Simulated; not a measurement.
# Os(0001) / 3 × (3 Re(0001), 3 Os(0001)) / Os(0001): do interface resistances add?

Aim: resistance against the number of bilayers, first Os(0001) / 3 × (3 Re(0001), 3 Os(0001)) / Os(0001).

Main program and level: unnamed code; plane-wave DFT, PBE, PAW files; ballistic transport by layer matching (Landauer), zero bias.

**1. Set-up**

The cell holds 24 atoms: 15 Os and 9 Re. Cell: a = 2.734 Å, b = 2.734 Å, c = 52.853 Å, α = 90.0°, β = 90.0°, γ = 120.0°. It derives from Os and Re. Regions: lead, 9 atoms (9 Os); films, 15 atoms (9 Re and 6 Os). The structure is stacked along c, and the current runs across the ab planes.

**2. With 3 films**

The film is laid into the lead at the lead's in-plane lattice, and the cell closes on the lead's own image. The mesh across the current, 30×30, is finer than the density's, because channels open and close sharply across the zone. Energies from -1 to 1 eV in steps of 0.036 eV cover the slope of the Fermi function at 300 K, so the program can form a conductance.

The input, input.yaml:

```yaml
crystal:
  lattice:
    - [2.7341, 0.0, 0.0]
    - [-1.36705, 2.3678000565, 0.0]
    - [0.0, 0.0, 52.853394342]
  atoms:
    - { symbol: Os, position: [0.3333333333, 0.6666666667, 0.0204324625] }
    - { symbol: Os, position: [0.6666666667, 0.3333333333, 0.0612973876] }
    - { symbol: Os, position: [0.3333333333, 0.6666666667, 0.1021623127] }
    - { symbol: Os, position: [0.6666666667, 0.3333333333, 0.1430272378] }
    - { symbol: Re, position: [0.3333333333, 0.6666666667, 0.1849611516] }
    - { symbol: Re, position: [0.6666666667, 0.3333333333, 0.2279640543] }
    - { symbol: Re, position: [0.3333333333, 0.6666666667, 0.2709669569] }
    - { symbol: Os, position: [0.6666666667, 0.3333333333, 0.3129008708] }
    - { symbol: Os, position: [0.3333333333, 0.6666666667, 0.3537657959] }
    - { symbol: Os, position: [0.6666666667, 0.3333333333, 0.394630721] }
    - { symbol: Re, position: [0.3333333333, 0.6666666667, 0.4365646348] }
    - { symbol: Re, position: [0.6666666667, 0.3333333333, 0.4795675375] }
    - { symbol: Re, position: [0.3333333333, 0.6666666667, 0.5225704401] }
    - { symbol: Os, position: [0.6666666667, 0.3333333333, 0.564504354] }
    - { symbol: Os, position: [0.3333333333, 0.6666666667, 0.605369279] }
    - { symbol: Os, position: [0.6666666667, 0.3333333333, 0.6462342041] }
    - { symbol: Re, position: [0.3333333333, 0.6666666667, 0.688168118] }
    - { symbol: Re, position: [0.6666666667, 0.3333333333, 0.7311710206] }
    - { symbol: Re, position: [0.3333333333, 0.6666666667, 0.7741739233] }
    - { symbol: Os, position: [0.6666666667, 0.3333333333, 0.8161078371] }
    - { symbol: Os, position: [0.3333333333, 0.6666666667, 0.8569727622] }
    - { symbol: Os, position: [0.6666666667, 0.3333333333, 0.8978376873] }
    - { symbol: Os, position: [0.3333333333, 0.6666666667, 0.9387026124] }
    - { symbol: Os, position: [0.6666666667, 0.3333333333, 0.9795675375] }
kpoints:
  mp_grid: { grid: [16, 16, 1] }
hamiltonian:
  xc: pbe
scf:
  occupations: { method: fermi_dirac, width: 0.1 }
output:
  transmission: { leads: [[0, 2]], kmesh: [30, 30], e_range: [-1.0, 1.0], de: 0.036 }
  write_potential: true
  write_density: true
  volumetric_format: npy
  elf: true
```

Command:

```sh
$ dft run input.yaml --threads 4 --pin off --max-ram 8192MiB --backend cpu --events-out ev --progress --plain --runs-dir out
```

Numbers of over 12 decimals in the logs are rounded to 6 here.

What it wrote:

```text
Engine: dft, aarch64-unknown-linux-gnu
Pseudopotentials: kind: paw
Pseudopotential: Os, paw, valence charge 16, recommended cutoff 420 eV (normal), Os.paw
Pseudopotential: Re, paw, valence charge 15, recommended cutoff 420 eV (normal), Re.paw
Functional definition: PBE
  parameter kappa = 0.804
  parameter beta = 0.066725
  exchange = pbe_x(kappa = kappa, mu = beta*pi^2/3)
  correlation = pbe_c(beta = beta)
Crystal: 24 atoms, lattice volume = 342.162 Å³
Basis set: ecut = 420 eV, 6723 PW (Γ)
Bands: 225, of which v1, the nominal top of the filled ones, is band 188 counted from 1 (187 counted from 0)
Symmetry: 12 space group operations
Space group: P-6m2 (ITA 187), of the structure as read, at distance tolerance 7.0e-5 Å
k-points: 30 of 256 (time reversal used)
Non-local potential: Os, projectors of the file, l = 0: 3, l = 1: 2, l = 2: 2, l = 3: 1
Non-local potential: Re, projectors of the file, l = 0: 3, l = 1: 2, l = 2: 2, l = 3: 1
PAW form: soft (Blöchl's): semilocal exchange-correlation on the pseudo side does not see the compensation charge
PAW one-centre angular grid: Os, 590 points (default); XC on 64 Gauss nodes
PAW one-centre angular grid: Re, 590 points (default); XC on 64 Gauss nodes
Initial density: superposition of atomic densities (neutral atoms: chi_scale 0, normalization atom), corrected by the library's trained network
Initial wavefunctions: pseudopotential atomic-orbital guess
Functional: x = pbe(κ = 0.804, μ = 0.219515), c = pbe(β = 0.066725)
SCF iter   1: F=—  HF=-268582.103150 eV  |F-HF|=—  |Δ(HF+E_count)|=         —  Δρ=2.25e-2  dr2=1.39e2  ethr=1.77e-3  ⟨swp⟩=5.0  Hψ=21336  notcnv=0  defer=15
preconditioner: auto → Kerker (q_TF=auto, 2.770 Å⁻¹)  [metal: Δε(μ)=0.004 eV  Ē_g=5.935 eV  σ=0.100 eV  W_gap=0.01  n_scr=124 (ndim 8)  ℏωp=27.2 eV  f_vac=0.000  D(μ)=15.76/eV (n_scr^D=162)]
SCF iter   2: F=—  HF=-268581.707618 eV  |F-HF|=—  |Δ(HF+E_count)|=   3.96e-1  Δρ=1.31e-2  dr2=6.19e1  ethr=1.77e-3  ⟨swp⟩=1.0  Hψ=7770  notcnv=0  defer=15
SCF iter   3: F=—  HF=-268581.421870 eV  |F-HF|=—  |Δ(HF+E_count)|=   2.86e-1  Δρ=2.30e-3  dr2=1.51e0  ethr=1.77e-3  ⟨swp⟩=1.7  Hψ=6681  notcnv=0  defer=16
SCF iter   4: F=—  HF=-268581.409603 eV  |F-HF|=—  |Δ(HF+E_count)|=   1.23e-2  Δρ=4.85e-4  dr2=6.08e-2  ethr=4.02e-4  ⟨swp⟩=1.1  Hψ=7777  notcnv=0  defer=34
SCF iter   5: F=—  HF=-268581.409341 eV  |F-HF|=—  |Δ(HF+E_count)|=   2.62e-4  Δρ=1.79e-4  dr2=5.62e-3  ethr=1.62e-5  ⟨swp⟩=1.0  Hψ=6607  notcnv=0  defer=34
SCF iter   6: F=—  HF=-268581.409303 eV  |F-HF|=—  |Δ(HF+E_count)|=   3.82e-5  Δρ=4.48e-5  dr2=3.77e-4  ethr=1.50e-6  ⟨swp⟩=1.0  Hψ=6607  notcnv=0  defer=34
SCF iter   7: F=—  HF=-268581.409291 eV  |F-HF|=—  |Δ(HF+E_count)|=   1.18e-5  Δρ=1.12e-5  dr2=3.85e-5  ethr=1.01e-7  ⟨swp⟩=1.0  Hψ=6607  notcnv=0  defer=34
SCF iter   8: F=—  HF=-268581.409677 eV  |F-HF|=—  |Δ(HF+E_count)|=   3.86e-4  Δρ=3.51e-6  dr2=9.21e-7  ethr=1.03e-8  ⟨swp⟩=1.0  Hψ=6607  notcnv=0  defer=34
SCF iter   9: F=-268581.409677 eV  HF=-268581.409677 eV  |F-HF|=2.65e-8  |Δ(HF+E_count)|=   1.43e-8  Δρ=8.45e-7  dr2=2.75e-8  ethr=2.67e-11  ⟨swp⟩=5.1  Hψ=13706  notcnv=0
SCF 1 converged in 9 iterations: F = -268581.409677 eV  dr2 = 2.75e-8
  greatest PAW one-centre occupation: 1.000 electrons in one spin orbital (limit 2), on the Os atom at site 14 (counted from 0), in its partial waves of l = 0
transmission: 838 of 8372 steps passed
transmission: 1678 of 8372 steps passed
[...]
transmission: 8372 of 8372 steps passed
SCF converged after 9 iterations
Free energy (F): -268581.409677 eV
Harris-Foulkes:  -268581.409677 eV  (|F-HF|=2.65e-8)
Internal energy: -268580.880275 eV  (E = F + TS)
E sigma→0 (E₀):  -268581.144976 eV
Entropy (-TS):   -0.529402 eV (-22.058 meV/atom)
Fermi energy:    25.261102 eV
--- Per-component energies (eV) ---
  E_band       = -1633.633141
  E_kinetic    = 13311.043925
  E_local      = -21754.672891  (includes V_loc(G=0)·N_el)
  E_nonlocal   = 406.451778
  E_hartree    = 8922.382703
  E_xc         = -7643.823345
  E_vxc        = -7007.541867  (∫ρ·V_xc dr)
  E_paw        = -213108.084716  (= ΣΔE_a)
  E_vpaw       = -4433.678150  (= ΣTr[D̂ρ^β])
  E_aug_tail   = -0.001916  (compensation charges beyond the density's cutoff)
  E_ewald      = -48714.175813
  E_smearing   = -0.529402  (= −TS)
  E_closure    = 0.000000  (closes the sum)
  Σ components = -268581.409677   (vs F -268581.409677, Δ=0.00e0)
--- Band table (eV; the first three rows and the last of 30) ---
  k-point 0: bands = [... 184 lower, 24.0779, 24.1048, 24.1048, 24.1155, 24.1155, 24.3147, 24.3147, 24.4144, ... 33 higher]
  k-point 1: bands = [... 184 lower, 24.0308, 24.0568, 24.1792, 24.1873, 24.2148, 24.2159, 24.2233, 24.2972, ... 33 higher]
  k-point 2: bands = [... 184 lower, 23.9937, 24.0335, 24.0406, 24.0599, 24.1148, 24.1251, 24.1546, 24.2495, ... 33 higher]
  k-point 29: bands = [... 184 lower, 25.4502, 26.1145, 26.1164, 26.5048, 26.6134, 26.7453, 26.7634, 26.7767, ... 33 higher]
--- Transmission ---
  basis      : 55 plane waves across, 92 finite elements along
  points     : 91, standing for a mesh of 30 x 30
  filling    : by the input's occupations and mesh, since the crystals that have channels conduct as metals do. If one of these is a semiconductor, that mesh has misplaced its level
  energies   : 56 from -1.000000 to 0.980000 eV about the Fermi level, 0.036000 eV apart; the leads are filled to 0.000000 eV, and channels, transmission and decay are at 0.008000 eV
  crystal 0  : Os2, at the sites [0, 2], period 4.3197 Å, over 19.44 Å; its Hamiltonian steps by up to 26.1 meV: too much for a lead, lay more layers or, if its atoms are ordered, name the step of that order
    offset         : up to 0.0000 Å between an atom of the period and one for which it stands
    filled         : 5.0 meV under the level at which it is neutral
    channels       : 1.221111e0 a spin
    conductance    : 1.4389e15 S/m² at 300 K; may be off by some 0.0 % by where its bands' edges are placed, 3.2 % from the k-mesh, 0.0 % from the distance to neutral
    slowest decay  : 0.0137 /Å at (0.2667, 0.0667)
  junction   : crystal 0 to crystal 0, -0.70 to 47.84 Å
    transmission   : 7.282370e-1 a spin
    conductance    : 8.5039e14 S/m² at 300 K (8.3507e14 on every other point, 8.4983e14 on every other energy)
    error estimate : 0.1 % from the energy spacing and 42.7 % from band edges of the leads and from resonances (wavevectors taken as independent; lower de), 5.5 % from the k-mesh, 97.8 % from the steps of its leads' Hamiltonians or their offsets (lay more layers), 0.6 % from the distance to neutral
    resistance     : 4.8096e-4 Ω µm² beyond half of each lead's own
```

The job ended after 4.6 min (4 threads of Arm Neoverse V1, shared host; peak memory 2.7 GiB).

This step gave:

- free energy: -268581.4097 eV
- energy at zero smearing: -268581.1450 eV
- Fermi energy: 25.26 eV
- cell area: 6.474 Å²
- step of the lead's potential: 26.1 meV
- ballistic conductance of the lead: 1.44e15 S/m²
- estimated errors of the lead's conductance: 0, 3.2, 0 % (band edges, k-mesh, distance from neutral)
- lead conductance per cell: 1.202 G₀
- conductance of the junction: 8.50e14 S/m²
- junction conductance per cell: 0.7105 G₀
- estimated errors of the junction's conductance: 0.1, 42.7, 5.5, 97.8, 0.6 % (energy step, band edges, k-mesh, leads' steps, distance from neutral)
- area resistance that the stack adds (contact term taken off, spin by spin): 0.4810 fΩ m²

Per spin. Transmission, zone mean against energy, zero at the Fermi level:

energy (eV), transmission, zone mean and a bar from the least value:
```
   -1.000      0.559 #
   -0.928      0.628 #########
   -0.856      0.651 ############
   -0.784      0.687 #################
   -0.712      0.699 ##################
   -0.676      0.717 ####################
   -0.604      0.729 ######################
   -0.532      0.769 ###########################
   -0.460      0.726 #####################
   -0.388      0.718 ####################
   -0.316      0.726 #####################
   -0.244      0.739 #######################
   -0.172      0.713 ####################
   -0.100      0.688 #################
   -0.028      0.673 ###############
    0.008      0.728 ######################
    0.080      0.779 ############################
    0.152      0.796 ##############################
    0.224      0.753 #########################
    0.296      0.755 #########################
    0.368      0.759 #########################
    0.440      0.741 #######################
    0.512      0.698 ##################
    0.584      0.675 ###############
    0.656      0.678 ################
    0.692      0.645 ############
    0.764      0.603 ######
    0.836      0.602 ######
    0.908      0.577 ###
    0.980      0.551
```

Per spin. The open channels, zone mean, lead by energy, zero at the Fermi level:

| energy (eV) | open channels, zone mean, lead |
| --- | --- |
| -1.000 | 1.36 |
| -0.892 | 1.34 |
| -0.820 | 1.31 |
| -0.712 | 1.34 |
| -0.640 | 1.32 |
| -0.532 | 1.29 |
| -0.424 | 1.31 |
| -0.352 | 1.24 |
| -0.244 | 1.26 |
| -0.136 | 1.21 |
| -0.064 | 1.20 |
| 0.008 | 1.22 |
| 0.044 | 1.19 |
| 0.116 | 1.15 |
| 0.224 | 1.23 |
| 0.332 | 1.15 |
| 0.404 | 1.14 |
| 0.512 | 1.15 |
| 0.620 | 1.27 |
| 0.692 | 1.26 |
| 0.800 | 1.29 |
| 0.872 | 1.19 |
| 0.980 | 1.31 |

Transmission over k1 and k2. At 0.0080 eV from the Fermi level.

Ten even steps from '0' (0.00) to '9' (2.55), each cell a mean:
```
774333322223334872333333333332
344333300001333433332333333223
333333300000033333333333333333
333333210202003233333333333333
331111232000003131111333333333
330000032212212230000023333333
330001001443333620010002333333
332002002254434542100200333323
333300002243100134220000333333
543331111253000001442011333335
974333132554000000145523133349
773333322124410000035212223334
333333300002332000034210001333
333333300200225432345220020033
332233310001002644344310010003
333333331001003321221322010003
333333333300003230000033200003
333333333333333130010102133333
333333333333333332010100333333
332333333323333433300000333333
533233333323326733331111333346
973333333333329973333333333339
```
Columns: k1 (b1) from -0.5 to 0.467; rows upwards: k2 (b2) from -0.5 to 0.467.

Open channels over k1 and k2. At 0.0080 eV from the Fermi level.

Ten even steps from '_' (0.00) to '@' (3.00), each cell a mean:
```
%%@@@@--------::==::::------%%@@@@--------------------------
--****--------________..------****--------------------------
--------------____________----------------------------------
--------------..----------..--------------------------------
----........--++++++++++++++++++--........------------------
--++______::--********************--::______++--------------
----______----**********************==--..____..------------
----::____----************************++--::____------------
--------__::--****************************----__------------
****------..--******************************==..--------****
@@@@%%--------********************************++--------@@@@
%%%%%%--------::++******************************--::------%%
--------------__--==****************************--....------
--------------____----**************************----____----
--------------..____::--++**********************----______--
------------------____..--==********************----______++
------------------::________--******************--________--
----------------------------------..----------..------------
----------------------------------::..........__------------
----------------------------====------__________--------====
**--------------------------@@@@**------....--..--------@@@@
@@%%------------------------@@@@@@----------==----------++@@
```
Columns: k1 (b1) from -0.5 to 0.467; rows upwards: k2 (b2) from -0.5 to 0.467.

ELF in the ca plane at fractional y = 0.333, with atoms of Os and Re within 0.2 Å of it. It is the smooth field of the valence electrons, not physical close to the nuclei.

Ten even steps from '0' (0.22) to '9' (0.70), each cell a mean:
```
11122268622211122268622210123158831321013237
21221497851221221587951422242398981342233268
22221583761222220683861432341495792343243277
21121498951311221598942321242289971332123269
11122146522211122256413211123136611311112225
24312212112124212112122024202211112103410221
35301222221035301222221025301322233004510222
23212112112123212112112013202211112102301211
```
Columns run along c (16.0 Å, from fractional 0.01 to 0.32 of the cell), rows up along a (2.7 Å). Atoms in or near the plane, at fractional coordinates: Os at (0.06, 0.67), Os at (0.14, 0.67), Re at (0.23, 0.67), Os at (0.31, 0.67).

Valence density in the ca plane at fractional y = 0.333, with atoms of Os and Re within 0.2 Å of it. It is the smooth field of the valence electrons, not physical close to the nuclei.

Values in e/Å³, 5 rows by 16 columns, each cell a mean:
```
0.5 0.5 3.8 1.7 0.5 0.5 2.4 3.1 0.4 0.5 0.6 3.8 1.0 0.5 0.4 2.4
0.4 0.6 6.5 3.0 0.4 0.4 4.3 5.4 0.5 0.4 1.0 6.4 1.8 0.4 0.4 4.3
0.6 0.5 3.7 1.6 0.5 0.5 2.3 3.0 0.5 0.5 0.6 3.7 1.0 0.5 0.5 2.3
1.3 0.5 0.6 0.5 1.1 0.8 0.5 0.6 0.6 1.2 0.4 0.6 0.4 1.1 0.7 0.5
1.3 0.5 0.6 0.4 1.0 0.8 0.5 0.6 0.5 1.2 0.4 0.6 0.4 1.0 0.7 0.5
```
Columns run along c (16.0 Å, from fractional 0.01 to 0.32 of the cell), rows up along a (2.7 Å). Atoms in or near the plane, at fractional coordinates: Os at (0.06, 0.67), Os at (0.14, 0.67), Re at (0.23, 0.67), Os at (0.31, 0.67).

Electrostatic potential energy in the ca plane at fractional y = 0.333, with atoms of Os and Re within 0.2 Å of it. With pseudopotentials it is smooth inside the atoms' cores, unlike the true potential.

Values in eV, 5 rows by 16 columns, each cell a mean:
```
 19  20 -17   3  21  21  -4 -11  22  20  16 -26   9  21  22  -4
 24  17 -32  -8  24  24 -18 -26  22  25   9 -38  -1  25  24 -17
 18  19 -16   4  20  21  -3 -10  21  19  16 -24  10  20  21  -3
  2  19  16  21   7  12  20  18  17   2  23  15  23   5  13  20
  2  19  16  21   7  12  20  18  17   2  23  16  23   6  13  20
```
Columns run along c (16.0 Å, from fractional 0.01 to 0.32 of the cell; values clipped at the 3rd and 97th percentile), rows up along a (2.7 Å). Atoms in or near the plane, at fractional coordinates: Os at (0.06, 0.67), Os at (0.14, 0.67), Re at (0.23, 0.67), Os at (0.31, 0.67).

The lead's potential steps by 26 meV from period to period, which the log calls too much for a lead. The program estimates the junction's conductance to 5.5 % from the k-mesh, 0.6 % from the leads' distance from neutral and 98 % from their steps; more lead layers would test the latter.

By hand: 1/G − 1/G_lead = 1/0.8504 − 1/1.439 = 0.481 fΩ m² with G in 10¹⁵ S/m².

(Part 1 of 2 ends here.)

[Logs are printed without paths, hosts, clocks, repeated set-up lines and the standing remarks that a program may print on its own settings, such as how far it seeks lower states.]

[Hosts, paths, dates, database ids (printed as entryN), source tags and the programs' standing remarks are cut or masked in the printed files.]
